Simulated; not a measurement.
# From contact to tunnelling in a linear Ge chain

Aim: how does the conductance of a linear Ge chain fall as one bond is opened?

Calculated with an electronic-structure code; DFT PBE, plane waves, PAW; relaxation of a chain's period, in the first sound run; inputs show where later runs differ.

## Step 1: Set-up

The cell holds 1 atom: 1 Ge. Cell: a = 7.500 Å, b = 7.500 Å, c = 2.232 Å, α = 90.0°, β = 90.0°, γ = 90.0°. Vacuum lies along a and b. The structure's axis is c.

## Step 2: Relaxing the period

Band widths follow the bond lengths, so the chain is relaxed first. The atoms and the third cell vector are free; the box across stays fixed as vacuum. Moments are seeded so that a magnetic state can form if it lies lower. A Fermi-Dirac smearing is set since the result may be a metal. The pressure printed is a third of the stress's trace over the whole box, vacuum included; only the stress along the axis is relaxed.

File input.yaml:

```yaml
crystal:
  lattice:
    - [7.5, 0.0, 0.0]
    - [0.0, 7.5, 0.0]
    - [0.0, 0.0, 2.232]
  atoms:
    - { symbol: Ge, position: [0.5, 0.5, 0.0], spin: 0.3 }
magnetization:
  spin_polarized: true
kpoints:
  mp_grid: { grid: [1, 1, 36] }
scf:
  occupations: { method: fermi_dirac, width: 0.05 }
hamiltonian:
  xc: pbe
relax:
  cell: { fix: [a, b, alpha, beta, gamma] }
  max_steps: 60
```

Launch:

```bash
dft run input.yaml --threads 4 --pin off --max-ram 8192MiB --backend cpu --events-out ev --progress --plain --runs-dir out
```

Numbers of over 12 decimals in the logs are rounded to 6 here.

The program printed:

```text
Engine: dft, x86_64-unknown-linux-gnu
Pseudopotentials: kind: paw
Pseudopotential: Ge, paw, valence charge 14, recommended cutoff 420 eV (normal), Ge.paw
Functional definition: PBE
  parameter kappa = 0.804
  parameter beta = 0.066725
  exchange = pbe_x(kappa = kappa, mu = beta*pi^2/3)
  correlation = pbe_c(beta = beta)
Crystal: 1 atoms, lattice volume = 125.550 Å³
Basis set: ecut = 420 eV, 2463 PW (Γ), exchange–correlation on 108×108×30 points (8 copies of the dense FFT grid, shifted against one another)
Bands: 12, of which v1, the nominal top of the filled ones, is band 7 counted from 1 (6 counted from 0)
Symmetry: 16 space group operations
Space group: P4/mmm (ITA 123), of the structure as read, at distance tolerance 5.0e-5 Å
Magnetic group: BNS 123.339 (UNI 999), of the structure as read, at distance tolerance 5.0e-5 Å
k-points: 19 of 36
Non-local potential: Ge, projectors of the file, l = 0: 2, l = 1: 2, l = 2: 3, l = 3: 1
PAW form: soft (Blöchl's): semilocal exchange-correlation on the pseudo side does not see the compensation charge
PAW one-centre angular grid: Ge, 590 points (default); XC on 64 Gauss nodes
Initial density: superposition of atomic densities (neutral atoms: chi_scale 0, normalization atom)
Starting moments: Σ|m| = 0.3 μB on 1 of 1 site
Initial wavefunctions: pseudopotential atomic-orbital guess
Functional: x = pbe(κ = 0.804, μ = 0.219515), c = pbe(β = 0.066725)
iter 1 solved again at ethr=1.69e-3 eV; its pass at ethr=3.10e-3 eV (dr2=2.36e-1 eV) is discarded
SCF iter   1: F=—  HF=-4293.416451 eV  |F-HF|=—  |Δ(HF+E_count)|=         —  Δρ=1.36e-2 (↑1.34e-2 ↓1.36e-2)  dr2=2.40e-1  dr2_m=1.74e-1  M=0.038 μB ∫|m|=0.038 μB  β_m=0.30  ethr=1.69e-3  ⟨swp⟩=1.0  Hψ=3553  notcnv=0
preconditioner: auto → Resta (q_TF=auto, 1.893 Å⁻¹)  ε∞=1.4  [insulator: Δε(μ)=0.273 eV  Ē_g=10.599 eV  σ=0.050 eV  W_gap=0.64  n_scr=20 (ndim 8)  ℏωp=6.6 eV  f_vac=0.652  D(μ)=0.84/eV (n_scr^D=4)  ε∞_Penn≈1.4  vacuum switching on, ρ_ref=8.1e-3 e/Å³]
spin=Collinear: Resta preconditioning applied to the charge; magnetization (m = ρ↑ − ρ↓) channel mixes plain (no charge-response kernel on spin).
SCF iter   2: F=—  HF=-4293.368333 eV  |F-HF|=—  |Δ(HF+E_count)|=   4.81e-2  Δρ=9.49e-3 (↑9.30e-3 ↓9.49e-3)  dr2=9.28e-2  dr2_m=8.71e-2  M=0.035 μB ∫|m|=0.035 μB  β_m=0.30  ethr=1.69e-3  ⟨swp⟩=2.0  Hψ=616  notcnv=0
SCF iter   3: F=—  HF=-4293.342509 eV  |F-HF|=—  |Δ(HF+E_count)|=   2.58e-2  Δρ=6.38e-3 (↑6.01e-3 ↓6.38e-3)  dr2=2.26e-3  dr2_m=4.34e-2  M=0.027 μB ∫|m|=0.027 μB  β_m=0.30  ethr=6.63e-4  ⟨swp⟩=2.6  Hψ=805  notcnv=0
SCF iter   4: F=—  HF=-4293.344402 eV  |F-HF|=—  |Δ(HF+E_count)|=   1.89e-3  Δρ=4.51e-3 (↑4.19e-3 ↓4.51e-3)  dr2=5.27e-4  dr2_m=2.16e-2  M=0.022 μB ∫|m|=0.022 μB  β_m=0.30  ethr=1.61e-5  ⟨swp⟩=2.0  Hψ=719  notcnv=0  defer=2
SCF iter   5: F=—  HF=-4293.345379 eV  |F-HF|=—  |Δ(HF+E_count)|=   9.77e-4  Δρ=3.12e-3 (↑2.99e-3 ↓3.12e-3)  dr2=2.08e-5  dr2_m=1.07e-2  M=0.018 μB ∫|m|=0.018 μB  β_m=0.30  ethr=3.76e-6  ⟨swp⟩=2.6  Hψ=685  notcnv=0  defer=2
SCF iter   6: F=—  HF=-4293.345903 eV  |F-HF|=—  |Δ(HF+E_count)|=   5.24e-4  Δρ=2.16e-3 (↑2.16e-3 ↓2.16e-3)  dr2=1.25e-6  dr2_m=5.35e-3  M=0.014 μB ∫|m|=0.014 μB  β_m=0.30  ethr=1.49e-7  ⟨swp⟩=2.2  Hψ=765  notcnv=0  defer=2
SCF iter   7: F=—  HF=-4293.346187 eV  |F-HF|=—  |Δ(HF+E_count)|=   2.84e-4  Δρ=1.52e-3 (↑1.52e-3 ↓1.52e-3)  dr2=2.89e-7  dr2_m=2.67e-3  M=0.012 μB ∫|m|=0.012 μB  β_m=0.30  ethr=8.96e-9  ⟨swp⟩=2.0  Hψ=786  notcnv=0  defer=2
Mixer restart at iter 7: flushing history
spin-set hold released at iteration 7 (site moments contracting): the magnetisation degrees of freedom join the quasi-Newton model from the next iteration; the mixer history was flushed
SCF iter   8: F=—  HF=-4293.346341 eV  |F-HF|=—  |Δ(HF+E_count)|=   1.54e-4  Δρ=1.08e-3 (↑1.07e-3 ↓1.08e-3)  dr2=1.68e-7  dr2_m=1.33e-3  M=0.009 μB ∫|m|=0.010 μB  β_m=0.65  ethr=2.06e-9  ⟨swp⟩=2.2  Hψ=734  notcnv=0  defer=2
SCF iter   9: F=—  HF=-4293.346535 eV  |F-HF|=—  |Δ(HF+E_count)|=   1.94e-4  Δρ=5.42e-5 (↑5.30e-5 ↓5.42e-5)  dr2=5.86e-8  dr2_m=3.29e-6  M=0.002 μB ∫|m|=0.003 μB  β_m=0.82  ethr=1.20e-9  ⟨swp⟩=3.1  Hψ=806  notcnv=0  defer=2
SCF iter  10: F=—  HF=-4293.346541 eV  |F-HF|=—  |Δ(HF+E_count)|=   6.55e-6  Δρ=2.64e-5 (↑2.64e-5 ↓2.50e-5)  dr2=4.50e-8  dr2_m=7.46e-7  M=0.001 μB ∫|m|=0.001 μB  β_m=0.91  ethr=4.18e-10  ⟨swp⟩=4.6  Hψ=1366  notcnv=0
SCF iter  11: F=—  HF=-4293.346543 eV  |F-HF|=—  |Δ(HF+E_count)|=   1.72e-6  Δρ=9.79e-6 (↑8.36e-6 ↓9.79e-6)  dr2=1.92e-7  dr2_m=3.59e-8  M=0.000 μB ∫|m|=0.000 μB  β_m=0.72  ethr=3.21e-10  ⟨swp⟩=4.4  Hψ=1400  notcnv=0
SCF iter  12: F=—  HF=-4293.346543 eV  |F-HF|=—  |Δ(HF+E_count)|=   2.06e-7  Δρ=1.89e-6 (↑1.89e-6 ↓1.88e-6)  dr2=1.78e-10  dr2_m=4.04e-9  M=0.000 μB ∫|m|=0.000 μB  β_m=0.86  ethr=3.21e-10  ⟨swp⟩=2.1  Hψ=1595  notcnv=0
SCF iter  13: F=-4293.346543 eV  HF=-4293.346543 eV  |F-HF|=2.73e-12  |Δ(HF+E_count)|=   9.51e-9  Δρ=5.81e-8 (↑2.27e-8 ↓5.81e-8)  dr2=3.76e-12  dr2_m=1.58e-12  M=0.000 μB ∫|m|=0.000 μB  ethr=1.27e-12  ⟨swp⟩=3.2  Hψ=1057  notcnv=0
WARN: the starting moments were not kept: the SCF closed with an absolute magnetisation of 9.0e-7 μB, where they sum to 0.3 μB in size (1 site). That is at most 0.1 of that sum. Measured as dr2_m measures the in/out step, that magnetisation stands 2.3e-13 eV from none, at or under the dr2_threshold of 1.0e-7 eV: it is no larger than a step whose dr2_m would equal this threshold. The system may hold no moment; this SC [...]
SCF 1 converged in 13 iterations: F = -4293.346543 eV  dr2 = 3.76e-12
  greatest PAW one-centre occupation: 0.998 electrons in one spin orbital (limit 2), on the Ge atom at site 0 (counted from 0), in its partial waves of l = 2
relax step   1: F+E_penalty+E_count = -4293.34654263 eV  Δ(F+E_penalty+E_count) = +0.000e0 eV  max|allowed force component| = 0.000e0 eV/Å  Δτ_max = 0.0000 Å  P = +1.355 GPa  Ω = 125.550 Å³  fix = [a, b, alpha, beta, gamma]  reactions: a +0.172, b +0.172 GPa  (13 SCF iters, dr2 threshold 1.00e-7 eV, accepted)
Crystal: 1 atoms, lattice volume = 129.004 Å³
Basis set: ecut = 420 eV, 2511 PW (Γ), exchange–correlation on 108×108×30 points (8 copies of the dense FFT grid, shifted against one another)
Initial density: handed on by an earlier stage of this run
Starting moments: Σ|m| = 0.3 μB on 1 of 1 site; this step starts from the density that it was given
Initial wavefunctions: those handed on with the density
iter 1 solved again at ethr=5.31e-6 eV; its pass at ethr=3.10e-3 eV (dr2=7.43e-4 eV) is discarded
[...]
Basis set: ecut = 420 eV, 2583 PW (Γ), exchange–correlation on 108×108×32 points (8 copies of the dense FFT grid, shifted against one another)
Initial wavefunctions: pseudopotential atomic-orbital guess (no wavefunctions were taken with the density)
iter 1 solved again at ethr=1.05e-6 eV; its pass at ethr=3.10e-3 eV (dr2=1.47e-4 eV) is discarded
SCF iter   1: F=—  HF=-4293.415523 eV  |F-HF|=—  |Δ(HF+E_count)|=         —  Δρ=3.51e-4 (↑3.51e-4 ↓3.51e-4)  dr2=2.73e-5  dr2_m=6.38e-12  M=0.000 μB ∫|m|=0.000 μB  β_m=0.30  ethr=1.05e-6  ⟨swp⟩=2.8  Hψ=3834  notcnv=0
preconditioner: auto → Resta (q_TF=auto, 1.876 Å⁻¹)  ε∞=1.4  [insulator: Δε(μ)=0.318 eV  Ē_g=9.708 eV  σ=0.050 eV  W_gap=0.74  n_scr=20 (ndim 8)  ℏωp=6.5 eV  f_vac=0.674  D(μ)=0.88/eV (n_scr^D=4)  ε∞_Penn≈1.4  vacuum switching on, ρ_ref=6.8e-3 e/Å³]
spin=Collinear: Resta preconditioning applied to the charge; magnetization (m = ρ↑ − ρ↓) channel mixes plain (no charge-response kernel on spin).
SCF iter   2: F=—  HF=-4293.423537 eV  |F-HF|=—  |Δ(HF+E_count)|=   8.01e-3  Δρ=2.45e-4 (↑2.45e-4 ↓2.45e-4)  dr2=7.46e-6  dr2_m=4.40e-12  M=0.000 μB ∫|m|=0.000 μB  β_m=0.43  ethr=1.95e-7  ⟨swp⟩=2.1  Hψ=718  notcnv=0
SCF iter   3: F=—  HF=-4293.433362 eV  |F-HF|=—  |Δ(HF+E_count)|=   9.82e-3  Δρ=1.00e-4 (↑1.00e-4 ↓1.00e-4)  dr2=2.87e-6  dr2_m=1.86e-12  M=0.000 μB ∫|m|=0.000 μB  β_m=0.72  ethr=5.33e-8  ⟨swp⟩=2.4  Hψ=754  notcnv=0
SCF iter   4: F=—  HF=-4293.436231 eV  |F-HF|=—  |Δ(HF+E_count)|=   2.87e-3  Δρ=2.38e-5 (↑2.38e-5 ↓2.38e-5)  dr2=2.78e-7  dr2_m=4.61e-13  M=0.000 μB ∫|m|=0.000 μB  β_m=0.67  ethr=2.05e-8  ⟨swp⟩=3.2  Hψ=942  notcnv=0
SCF iter   5: F=—  HF=-4293.436366 eV  |F-HF|=—  |Δ(HF+E_count)|=   1.35e-4  Δρ=3.64e-6 (↑3.64e-6 ↓3.64e-6)  dr2=1.86e-8  dr2_m=1.67e-13  M=0.000 μB ∫|m|=0.000 μB  β_m=0.62  ethr=1.99e-9  ⟨swp⟩=2.2  Hψ=740  notcnv=0
SCF iter   6: F=—  HF=-4293.436366 eV  |F-HF|=—  |Δ(HF+E_count)|=   4.78e-8  Δρ=8.51e-7 (↑8.51e-7 ↓8.47e-7)  dr2=6.07e-9  dr2_m=7.89e-14  M=0.000 μB ∫|m|=0.000 μB  β_m=0.81  ethr=1.33e-10  ⟨swp⟩=2.9  Hψ=738  notcnv=0
SCF iter   7: F=—  HF=-4293.436366 eV  |F-HF|=—  |Δ(HF+E_count)|=   3.77e-7  Δρ=7.86e-8 (↑7.86e-8 ↓7.68e-8)  dr2=7.27e-11  dr2_m=1.16e-14  M=0.000 μB ∫|m|=0.000 μB  β_m=0.86  ethr=4.34e-11  ⟨swp⟩=2.0  Hψ=540  notcnv=0
SCF iter   8: F=—  HF=-4293.436718 eV  |F-HF|=—  |Δ(HF+E_count)|=   3.52e-4  Δρ=1.34e-6 (↑1.34e-6 ↓1.34e-6)  dr2=2.90e-8  dr2_m=2.94e-15  M=0.000 μB ∫|m|=0.000 μB  β_m=0.86  ethr=1.00e-12  ⟨swp⟩=8.7  Hψ=2166  notcnv=0
SCF iter   9: F=—  HF=-4293.436718 eV  |F-HF|=—  |Δ(HF+E_count)|=   1.01e-9  Δρ=1.32e-6 (↑1.32e-6 ↓1.32e-6)  dr2=2.82e-8  dr2_m=2.86e-15  M=0.000 μB ∫|m|=0.000 μB  β_m=0.62  ethr=1.00e-12  ⟨swp⟩=2.0  Hψ=554  notcnv=0
SCF iter  10: F=—  HF=-4293.436718 eV  |F-HF|=—  |Δ(HF+E_count)|=   2.38e-8  Δρ=1.74e-6 (↑1.74e-6 ↓1.74e-6)  dr2=4.82e-8  dr2_m=4.98e-15  M=0.000 μB ∫|m|=0.000 μB  β_m=0.42  ethr=1.00e-12  ⟨swp⟩=3.1  Hψ=832  notcnv=0
SCF iter  11: F=—  HF=-4293.436718 eV  |F-HF|=—  |Δ(HF+E_count)|=   4.09e-8  Δρ=6.45e-7 (↑6.45e-7 ↓6.43e-7)  dr2=7.05e-9  dr2_m=2.26e-15  M=0.000 μB ∫|m|=0.000 μB  β_m=0.71  ethr=1.00e-12  ⟨swp⟩=3.0  Hψ=814  notcnv=0
SCF iter  12: F=—  HF=-4293.436718 eV  |F-HF|=—  |Δ(HF+E_count)|=   3.30e-9  Δρ=6.93e-7 (↑6.93e-7 ↓6.91e-7)  dr2=7.91e-9  dr2_m=2.18e-15  M=0.000 μB ∫|m|=0.000 μB  β_m=0.78  ethr=1.00e-12  ⟨swp⟩=2.0  Hψ=534  notcnv=0
SCF iter  13: F=—  HF=-4293.436718 eV  |F-HF|=—  |Δ(HF+E_count)|=   8.52e-9  Δρ=2.77e-8 (↑2.77e-8 ↓2.71e-8)  dr2=1.17e-11  dr2_m=3.33e-16  M=0.000 μB ∫|m|=0.000 μB  β_m=0.89  ethr=1.00e-12  ⟨swp⟩=3.0  Hψ=808  notcnv=0
SCF iter  14: F=—  HF=-4293.436718 eV  |F-HF|=—  |Δ(HF+E_count)|=  7.91e-11  Δρ=7.58e-8 (↑7.56e-8 ↓7.58e-8)  dr2=9.24e-11  dr2_m=3.83e-17  M=0.000 μB ∫|m|=0.000 μB  β_m=0.75  ethr=1.00e-12  ⟨swp⟩=6.0  Hψ=1570  notcnv=0  recentre
SCF iter  15: F=—  HF=-4293.436718 eV  |F-HF|=—  |Δ(HF+E_count)|=  3.00e-11  Δρ=6.21e-8 (↑6.19e-8 ↓6.21e-8)  dr2=6.23e-11  dr2_m=4.29e-17  M=0.000 μB ∫|m|=0.000 μB  β_m=0.87  ethr=1.00e-12  ⟨swp⟩=1.0  Hψ=456  notcnv=0
SCF iter  16: F=-4293.436718 eV  HF=-4293.436718 eV  |F-HF|=3.64e-12  |Δ(HF+E_count)|=  6.55e-11  Δρ=4.52e-10 (↑3.75e-10 ↓4.52e-10)  dr2=8.54e-16  dr2_m=2.53e-17  M=0.000 μB ∫|m|=0.000 μB  ethr=1.00e-12  ⟨swp⟩=3.8  Hψ=1702  notcnv=0
the starting moments were not kept: the SCF closed with an absolute magnetisation of 1.4e-8 μB, where they sum to 0.3 μB in size (1 site). That is at most 0.1 of that sum. Measured as dr2_m measures the in/out step, that magnetisation stands 1.8e-17 eV from none, at or under the dr2_threshold of 1.0e-11 eV: it is no larger than a step whose dr2_m would equal this threshold.
SCF 6 converged in 16 iterations: F = -4293.436718 eV  dr2 = 8.54e-16
relax step   6: F+E_penalty+E_count = -4293.43671837 eV  Δ(F+E_penalty+E_count) = -3.362e-4 eV  max|allowed force component| = 0.000e0 eV/Å  Δτ_max = 0.0000 Å  P = +0.128 GPa  Ω = 132.516 Å³  fix = [a, b, alpha, beta, gamma]  reactions: a +0.176, b +0.176 GPa  stress off target by 3.28e-2 GPa on what of the cell is left free  SCF on the basis re-selected at this cell (its energy is not comparable with the rows above)  (16 SCF iters)
basis re-selected at this cell: Δ(F+E_penalty+E_count) = -3.362e-4 eV, ΔP = +0.004 GPa vs the last step (what re-selecting the basis moved, of the pressure what is left beyond the Pulay correction that the steps carried, after the strain that the cell walked since its last selection, with what the two solves' SCF thresholds leave and, on support functions, any second-order correction that the steps lacked; it is no measure of the basis error at this ecutwfc). The dense FFT grid was sized anew with the basis: this SCF ran on 54×54×16 points, the steps before it on 54×54×15, so part of this shift can come from that change (see relax.cell in the input reference). [rest of the remark cut]
SCF converged after 16 iterations
Magnetization: 0.0000 μB (7.0000 up, 7.0000 down)
Absolute magnetization: 0.0000 μB (∫|ρ↑−ρ↓|, with the PAW one-centre terms)
Spin contamination: 0.0000 ħ² per cell (⟨S²⟩ above its minimum at these occupations)
Per-site moments (μB) at R_I (Å): [(3.1455646459081206e-9, 0.971784)]
Free energy (F): -4293.436718 eV
Harris-Foulkes:  -4293.436718 eV  (|F-HF|=3.64e-12)
Internal energy: -4293.429772 eV  (E = F + TS)
E sigma→0 (E₀):  -4293.433245 eV
Entropy (-TS):   -0.006946 eV (-6.946 meV/atom)
Fermi energy:    -2.628102 eV
--- Per-component energies (eV) ---
  E_band       = -297.822685
  E_kinetic    = 109.034560
  E_local      = -4358.501668  (includes V_loc(G=0)·N_el)
  E_nonlocal   = 415.518703
  E_hartree    = 1952.650136
  E_xc         = -73.903563
  E_vxc        = -62.124548  (∫ρ·V_xc dr)
  E_paw        = -2016.611125  (= ΣΔE_a)
  E_vpaw       = -307.050289  (= ΣTr[D̂ρ^β])
  E_aug_tail   = 0.000287  (compensation charges beyond the density's cutoff)
  E_ewald      = -321.617102
  E_smearing   = -0.006946  (= −TS)
  E_closure    = 0.000000  (closes the sum)
  Σ components = -4293.436718   (vs F -4293.436718, Δ=0.00e0)
--- Forces (eV/Å), atoms counted from 1 ---
  atom   1  Ge     0.00000000    -0.00000000     0.00000000
  max |Σ_I F_I| component: 6.31e-29 eV/Å
--- Stress (GPa, compression-positive) ---
        0.175700       0.000000       0.000000
        0.000000       0.175700       0.000000
        0.000000       0.000000       0.032803
  P = ⅓ Tr σ = 0.1281 GPa (1.281 kbar)
--- Relaxed structure (5 steps of the walk, 5 accepted, 1 SCFs on fresh bases) ---
  F+E_penalty+E_count = -4293.43671837 eV   max|allowed force component| = 0.000e0 eV/Å   (the final SCF, on the basis selected at the relaxed cell)
  cell:  # Å, volume = 132.5159 Å³
    - [7.5, 0.0, 0.0]
    - [0.0, 7.5, 0.0]
    - [0.0, 0.0, 2.355839]
  atoms:
    - { symbol: Ge, position: [0.5, 0.5, 0.0] }
```

Run time: 6.4 s. Hardware: 4 threads of Intel Xeon Platinum 8488C (Sapphire Rapids), shared host; peak memory 0.45 GiB; 19 s of CPU time.

Step by step:

```tsv
step	energy less that of the first step (eV)	largest force component (eV/Å)	pressure (GPa)	volume (Å³)
1	0.0000	0.0000	1.35	125.55
2	-0.0663	0.0000	0.86	129.00
3	-0.0862	0.0000	-0.10	134.14
4	-0.0895	0.0000	0.04	132.99
5	-0.0898	0.0000	0.12	132.52
6*	-0.0902	0.0000	0.13	132.52
```

Relaxation steps marked * repeat the geometry before them on a plane-wave basis chosen anew for their cell, so energy and pressure can jump there.

```tsv
cell as run	before	after	change
c (Å)	2.232	2.356	+5.5 %
```

Final coordinates:

```xyz
1
Lattice="7.5000 0.0000 0.0000 0.0000 7.5000 0.0000 0.0000 0.0000 2.3558" Properties=species:S:1:pos:R:3
Ge    3.7500    3.7500    0.0000
```

This step gave:

| Item | Value |
| --- | --- |
| energy at zero smearing | -4293.4332 eV |
| cell length along the wire | 2.356 Å |

The cell's length comes to 2.356 Å with no moment.

## Step 3: Bands of the perfect wire

This step: DFT PBE, plane waves, PAW; channels and complex bands of a perfect chain.

At the relaxed period the Bloch states of the perfect chain are found at each energy: those that move forward count the open channels, and those that decay describe how a disturbance dies away inside the wire itself. An energy step of 0.035 eV is under the 0.039 eV that the program asks for its thermal average at 300 K.

File input.yaml:

```yaml
crystal:
  lattice:
    - [7.5, 0.0, 0.0]
    - [0.0, 7.5, 0.0]
    - [0.0, 0.0, 2.3558389269]
  atoms:
    - { symbol: Ge, position: [0.5, 0.5, 0.0] }
kpoints:
  mp_grid: { grid: [1, 1, 34] }
scf:
  occupations: { method: fermi_dirac, width: 0.05 }
hamiltonian:
  xc: pbe
output:
  transmission:
    e_range: [-2, 2]
    de: 0.035
    kmesh: [1, 1]
    reduced_basis: true
    leads: [[0, 0]]
```

The program printed:

```text
[...]
Crystal: 1 atoms, lattice volume = 132.516 Å³
Basis set: ecut = 420 eV, 2583 PW (Γ)
Bands: 11, of which v1, the nominal top of the filled ones, is band 7 counted from 1 (6 counted from 0)
Symmetry: 16 space group operations
[...]
k-points: 18 of 34
[...]
SCF iter   1: F=—  HF=-4293.439065 eV  |F-HF|=—  |Δ(HF+E_count)|=         —  Δρ=2.25e-3  dr2=7.85e-3  ethr=1.77e-3  ⟨swp⟩=5.8  Hψ=1174  notcnv=0
[...]
SCF iter   6: F=-4293.439138 eV  HF=-4293.439138 eV  |F-HF|=1.24e-8  |Δ(HF+E_count)|=   6.16e-7  Δρ=2.87e-6  dr2=8.40e-9  ethr=7.14e-10  ⟨swp⟩=5.4  Hψ=798  notcnv=0
SCF 1 converged in 6 iterations: F = -4293.439138 eV  dr2 = 8.40e-9
[...]
transmission: 3 of 18 steps passed
transmission: 6 of 18 steps passed
[...]
transmission: 18 of 18 steps passed
SCF converged after 6 iterations
Free energy (F): -4293.439138 eV
[...]
Internal energy: -4293.431988 eV  (E = F + TS)
E sigma→0 (E₀):  -4293.435563 eV
Entropy (-TS):   -0.007151 eV (-7.151 meV/atom)
Fermi energy:    -2.586616 eV
[...]
--- Band table (eV; the first three rows and the last of 18) ---
  k-point 0: bands = [... 3 lower, -26.8263, -26.8263, -12.5059, -3.7168, -3.7168, 0.8076, 2.3860, 3.7021]
  k-point 1: bands = [... 3 lower, -26.8285, -26.8285, -12.4835, -3.6922, -3.6922, 0.8304, 2.4092, 3.7252]
  k-point 2: bands = [... 3 lower, -26.8348, -26.8348, -12.4163, -3.6188, -3.6188, 0.8990, 2.4791, 3.7944]
  k-point 17: bands = [... 3 lower, -26.9186, -26.6970, -5.8196, -5.6460, 1.6785, 1.6785, 5.3091, 5.3091]
--- Transmission ---
  basis      : 497 plane waves across, 3 finite elements along
  points     : 1, standing for a mesh of 1 x 1
  filling    : by the input's occupations and mesh, since the crystals that have channels conduct as metals do. If one of these is a semiconductor, that mesh has misplaced its level
  energies   : 115 from -2.000000 to 1.990000 eV about the Fermi level, 0.035000 eV apart; the leads are filled to 0.000000 eV, and channels, transmission and decay are at -0.005000 eV
  crystal 0  : Ge1, at the sites [0, 0], period 2.3558 Å: whole cells are its period
    offset         : up to 0.0000 Å between an atom of the period and one for which it stands
    filled         : 24.8 meV over the level at which it is neutral
    channels       : 3.000000e0 a spin
    conductance    : 4.1323e14 S/m² at 300 K; may be off by some 0.0 % by where its bands' edges are placed, 0.0 % from the distance to neutral
```

Wall time 4.4 s (4 threads); peak memory 0.49 GiB; 14 s of CPU time.

This step gave:

```
energy at zero smearing                                  : -4293.4356 eV
channels at the energy nearest the Fermi level, one spin : 3
conductance of the lead as this run defines it           : 3.000 G₀
band gap                                                 : 0 eV
```

The open channels of the lead, one spin by energy, zero at the Fermi level:

```tsv
energy (eV)	open channels of the lead, one spin
-2.000	1
-1.895	1
-1.790	1
-1.685	1
-1.615	1
-1.510	1
-1.405	1
-1.300	1
-1.195	1
-1.090	3
-0.985	3
-0.915	3
-0.810	3
-0.705	3
-0.600	3
-0.495	3
-0.390	3
-0.285	3
-0.215	3
-0.110	3
-0.005	3
0.100	3
0.205	3
0.310	3
0.415	3
0.485	3
0.590	3
0.695	3
0.800	3
0.905	3
1.010	3
1.115	3
1.185	3
1.290	3
1.395	3
1.500	3
1.605	3
1.710	3
1.815	3
1.885	3
```

The slowest values at each energy, most degenerate partners merged, listed up to 1.5 1/Å. Table of Im kz of the slowest decaying states by energy, zero at the Fermi level:

```tsv
energy (eV)	decay 1 (Å⁻¹)	decay 2 (Å⁻¹)	decay 3 (Å⁻¹)	decay 4 (Å⁻¹)
-2.0000	0.465	1.20	1.36	1.49
-1.7550	0.394	1.17	1.33	1.47
-1.5100	0.308	1.15	1.31	1.44
-1.2650	0.184	1.12	1.28	1.42
-0.9850	1.08	1.26	1.39	1.41
-0.7400	1.05	1.23	1.37	1.38
-0.4950	1.02	1.20	1.35	1.36
-0.2500	0.987	1.18	1.32	1.34
-0.0050	0.953	1.15	1.30	1.32
0.2400	0.918	1.12	1.27	1.29
0.4850	0.882	1.09	1.25	1.27
0.7650	0.838	1.05	1.21	1.24
1.0100	0.798	1.02	1.19	1.21
1.2550	0.756	0.992	1.16	1.19
1.5000	0.712	0.958	1.13	1.16
1.7450	0.664	0.924	1.10	1.13
```

By hand: the program gives 4.1323 × 10^14 S/m² over the cell's cross-section of 56.25 Å² = 5.625 × 10^-19 m², so one cell conducts 2.324 × 10^-4 S. Divided by G0 = 2e²/h = 7.748 × 10^-5 S this is 3.00 G0, a resistance of 4.30 kΩ.

At the computed energy nearest the Fermi level there are 3 channels a spin, and the thermal average gives 3.00 G₀.

[end of part 1 of 4]

[Logs are printed without paths, hosts, clocks, repeated set-up lines and the standing remarks that a program may print on its own settings, such as how far it seeks lower states.]

[Hosts, paths, dates, database ids (printed as entryN), source tags and the programs' standing remarks are cut or masked in the printed files.]
